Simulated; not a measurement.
# What other settings do to the phonons of SbP (model cell, started as rocksalt type)

Aim: a phonon run on SbP (model cell, started as rocksalt type) at the usual settings, then tests of other inputs against it.

Calculated with an electronic-structure code; DFT PBEsol, scalar-relativistic, plane waves, norm-conserving pseudopotentials.

This is a report of a sequence of runs, with most program output left out.

The structure was built from a prototype and need not be the compound's stable phase.

## (1) The starting structure

It takes space group Fm-3m (No. 225, cubic). Conventional cell: a = 5.557 Å, b = 5.557 Å, c = 5.557 Å, α = 90.00°, β = 90.00°, γ = 90.00°. Nearest to Sb lie 6 P at 2.78 Å. Nearest to P lie 6 Sb at 2.78 Å. Farther neighbours are not listed.

Coordinates:

```cif
data_structure
_symmetry_space_group_name_H-M 'P 1'
_symmetry_Int_Tables_number 1
_cell_length_a 3.9294
_cell_length_b 3.9294
_cell_length_c 3.9294
_cell_angle_alpha 60.000
_cell_angle_beta 60.000
_cell_angle_gamma 60.000
_cell_volume 42.90
loop_
_atom_site_label
_atom_site_type_symbol
_atom_site_fract_x
_atom_site_fract_y
_atom_site_fract_z
_atom_site_occupancy
Sb1 Sb 0.00000 0.00000 0.00000 1
P2 P 0.50000 0.50000 0.50000 1
```

## (2) Modes at Γ

The cell comes from relaxations at this level that are not shown. The zone centre comes first: it holds the modes that light can see, as far as symmetry allows. No field response is asked, since the mesh shows no gap.

input.yaml

```yaml
crystal:
  lattice:
    - [0.0, 2.7784949752, 2.7784949752]
    - [2.7784949752, 0.0, 2.7784949752]
    - [2.7784949752, 2.7784949752, 0.0]
  atoms:
    - { symbol: Sb, position: [0.0, 0.0, 0.0] }
    - { symbol: P, position: [0.5, 0.5, 0.5] }
kpoints:
  mp_grid: { grid: [12, 12, 12] }
hamiltonian:
  xc: pbesol
  pseudopotentials: { kind: nc }
scf:
  occupations: { method: methfessel_paxton, width: 0.15 }
output:
  eigenvalues: true
phonons:
  method: dfpt
```

Launch:

```console
dft run input.yaml --threads 4 --pin off --max-ram 7168MiB --backend cpu --events-out ev --progress --plain --runs-dir out
```

Wall time 20 s (4 threads of Arm Neoverse V2, shared host); peak memory 1.6 GiB.

Numbers from this step:

| Quantity | Value |
| --- | --- |
| volume per atom | 21.45 Å³ |
| gap on the k-mesh | 0 eV |
| sum-rule residual before enforcement | 1.27e-4 eV/Å² |
| point group | m-3m |
| highest optical mode at the zone centre (no LO-TO term) | -171.9 cm⁻¹ |
| lowest optical zone-centre mode | -171.9 cm⁻¹ |

Patterns of degenerate modes are one choice out of their space. Modes at Γ, with each element's share of the kinetic energy (negative means imaginary):

| mode | frequency (cm⁻¹) | symmetry | Sb % | P % |
| --- | --- | --- | --- | --- |
| 1 | -171.9 | T1u | 20 | 80 |
| 2 | -171.9 | T1u | 20 | 80 |
| 3 | -171.9 | T1u | 20 | 80 |
| 4 | 0.0 | acoustic | 80 | 20 |
| 5 | 0.0 | acoustic | 80 | 20 |
| 6 | 0.0 | acoustic | 80 | 20 |

Displacements in mode 3 (-171.9 cm⁻¹), the largest set to 1:
```
Sb1  0.00  0.00 -0.25
P2   0.00  0.00  1.00
```

Before it was imposed, the acoustic sum rule was missed by 1.3e-4 eV/Å². Small misses are needed for a sound result but don't prove that mesh and cutoff are converged. The lowest optical mode is imaginary, 171.9i cm⁻¹, so the energy falls along it.

## (3) The dispersion

Stability and thermal properties need the whole zone. Linear response on a 4×4×4 q mesh gives force constants as far as a supercell of that size would.

Edit input.yaml of step 2 so:

```diff
@@ -19 +19,8 @@
   method: dfpt
+  qmesh: [4, 4, 4]
+  temperatures: { t_max: 1000, t_step: 50 }
+  qpath:
+    path:
+      - [[0.0, 0.0, 0.0], [0.5, 0.0, 0.5], [0.625, 0.25, 0.625]]
+      - [[0.375, 0.375, 0.75], [0.0, 0.0, 0.0], [0.5, 0.5, 0.5], [0.5, 0.25, 0.75], [0.5, 0.0, 0.5]]
+    npoints: 10
```

It took 16 min on 4 threads; peak memory 5.8 GiB; 63 min of CPU time.

This step gave:

| Item | Value |
| --- | --- |
| sum-rule residual before enforcement | 3.43e-5 eV/Å² |
| lowest frequency on the path | -171.9 cm⁻¹ |
| highest frequency on the path or at a solved wavevector | 277.5 cm⁻¹ |
| lowest mode on the q mesh (acoustic modes at Γ apart) | -171.9 cm⁻¹ |

Frequencies (cm⁻¹) solved at each irreducible wavevector; negative means imaginary. Frequencies by wavevector, by row:

| q in reciprocal lattice units | star | mode 1 | mode 2 | mode 3 | mode 4 | mode 5 | mode 6 |
| --- | --- | --- | --- | --- | --- | --- | --- |
| 0 0 0 | 1 | -171.9 | -171.9 | -171.9 | 0 | 0 | 0 |
| 0 0 0.25 | 8 | 73 | 73 | 106.3 | 217.1 | 217.1 | 245.9 |
| 0 0 -0.5 | 4 | 109.2 | 109.2 | 161.3 | 243.8 | 243.8 | 267.3 |
| 0 0.25 0.25 | 6 | 46.5 | 46.5 | 110.9 | 110.9 | 120.1 | 231.6 |
| 0 0.25 -0.5 | 24 | 86.1 | 90.7 | 123.9 | 184.6 | 195.2 | 219.7 |
| 0 0.25 -0.25 | 12 | 72.2 | 105.4 | 135.4 | 141.5 | 228.8 | 250.3 |
| 0 -0.5 -0.5 | 3 | 59.4 | 59.4 | 79.9 | 155.7 | 162.1 | 162.1 |
| 0.25 -0.5 -0.25 | 6 | 79.8 | 79.8 | 122.6 | 161.8 | 161.8 | 234.9 |

Symmetry leaves 8 wavevectors to solve. The lowest mode among them, the acoustic zeros apart, lies at Γ and is imaginary, 171.9i cm⁻¹, so the energy falls along it.

## (4) Test: a larger cell

The change under test: a larger cell. A larger cell should soften most modes. Against the base run the input also has a 2×2×2 q mesh and a cap on SCF iterations.

Edit input.yaml of step 3 so:

```diff
@@ -2,5 +2,5 @@
   lattice:
-    - [0.0, 2.7784949752, 2.7784949752]
-    - [2.7784949752, 0.0, 2.7784949752]
-    - [2.7784949752, 2.7784949752, 0.0]
+    - [0.0, 2.9452046737, 2.9452046737]
+    - [2.9452046737, 0.0, 2.9452046737]
+    - [2.9452046737, 2.9452046737, 0.0]
   atoms:
@@ -15,2 +15,3 @@
   occupations: { method: methfessel_paxton, width: 0.15 }
+  max_iter: 90
 output:
@@ -19,3 +20,3 @@
   method: dfpt
-  qmesh: [4, 4, 4]
+  qmesh: [2, 2, 2]
   temperatures: { t_max: 1000, t_step: 50 }
```

It took 73 s on 4 threads; peak memory 2.6 GiB.

The run was cut off at the time limit after its SCF cycle had converged; no result of it is taken.

The fault put into the input: a cell 6 % too long on each side.

## (5) Test: Gaussian smearing 0.3 eV

The change under test: Gaussian smearing 0.3 eV. Smearing changes how the states near the Fermi level or the gap screen a displacement. Against the base run the input also has a 2×2×2 q mesh.

input.yaml, the sections that differ from step 4:

```yaml
crystal:
  lattice:
    - [0.0, 2.7784949752, 2.7784949752]
    - [2.7784949752, 0.0, 2.7784949752]
    - [2.7784949752, 2.7784949752, 0.0]
  atoms:
    - { symbol: Sb, position: [0.0, 0.0, 0.0] }
    - { symbol: P, position: [0.5, 0.5, 0.5] }
scf:
  occupations: { method: gaussian, width: 0.3 }
# kpoints, hamiltonian, output, phonons: as in step 4
```

Wall time 73 s (4 threads); peak memory 2.3 GiB.

The run was cut off at the time limit after its SCF cycle had converged; no result of it is taken.

## (6) Outcome

* highest optical mode at the zone centre (no LO-TO term), base: -172 cm⁻¹
* lowest optical zone-centre mode, base: -172 cm⁻¹

In words: With a larger cell the run was stopped at its time limit after 73 s, which says nothing on the setting. With Gaussian smearing 0.3 eV the run was stopped at its time limit after 73 s, which says nothing on the setting. The base run itself has imaginary modes: it ran to its end, but the structure is not a minimum. With no gap, or one that is small against the smearing, the frequencies hang on the k mesh and the smearing, most of all near Kohn anomalies. Spin-orbit coupling is left out, which can matter for the heavy elements here. A phonon run warned that its eigensolver left some bands unconverged in a pass. The starting cell was built on a prototype and not taken from a measurement, so the phase need not exist. These are harmonic frequencies at zero temperature: anharmonic shifts, linewidths and thermal expansion are left out.

[Logs are printed without paths, hosts, clocks, repeated set-up lines and the standing remarks that a program may print on its own settings, such as how far it seeks lower states.]

[Hosts, paths, dates, database ids (printed as entryN), source tags and the programs' standing remarks are cut or masked in the printed files.]
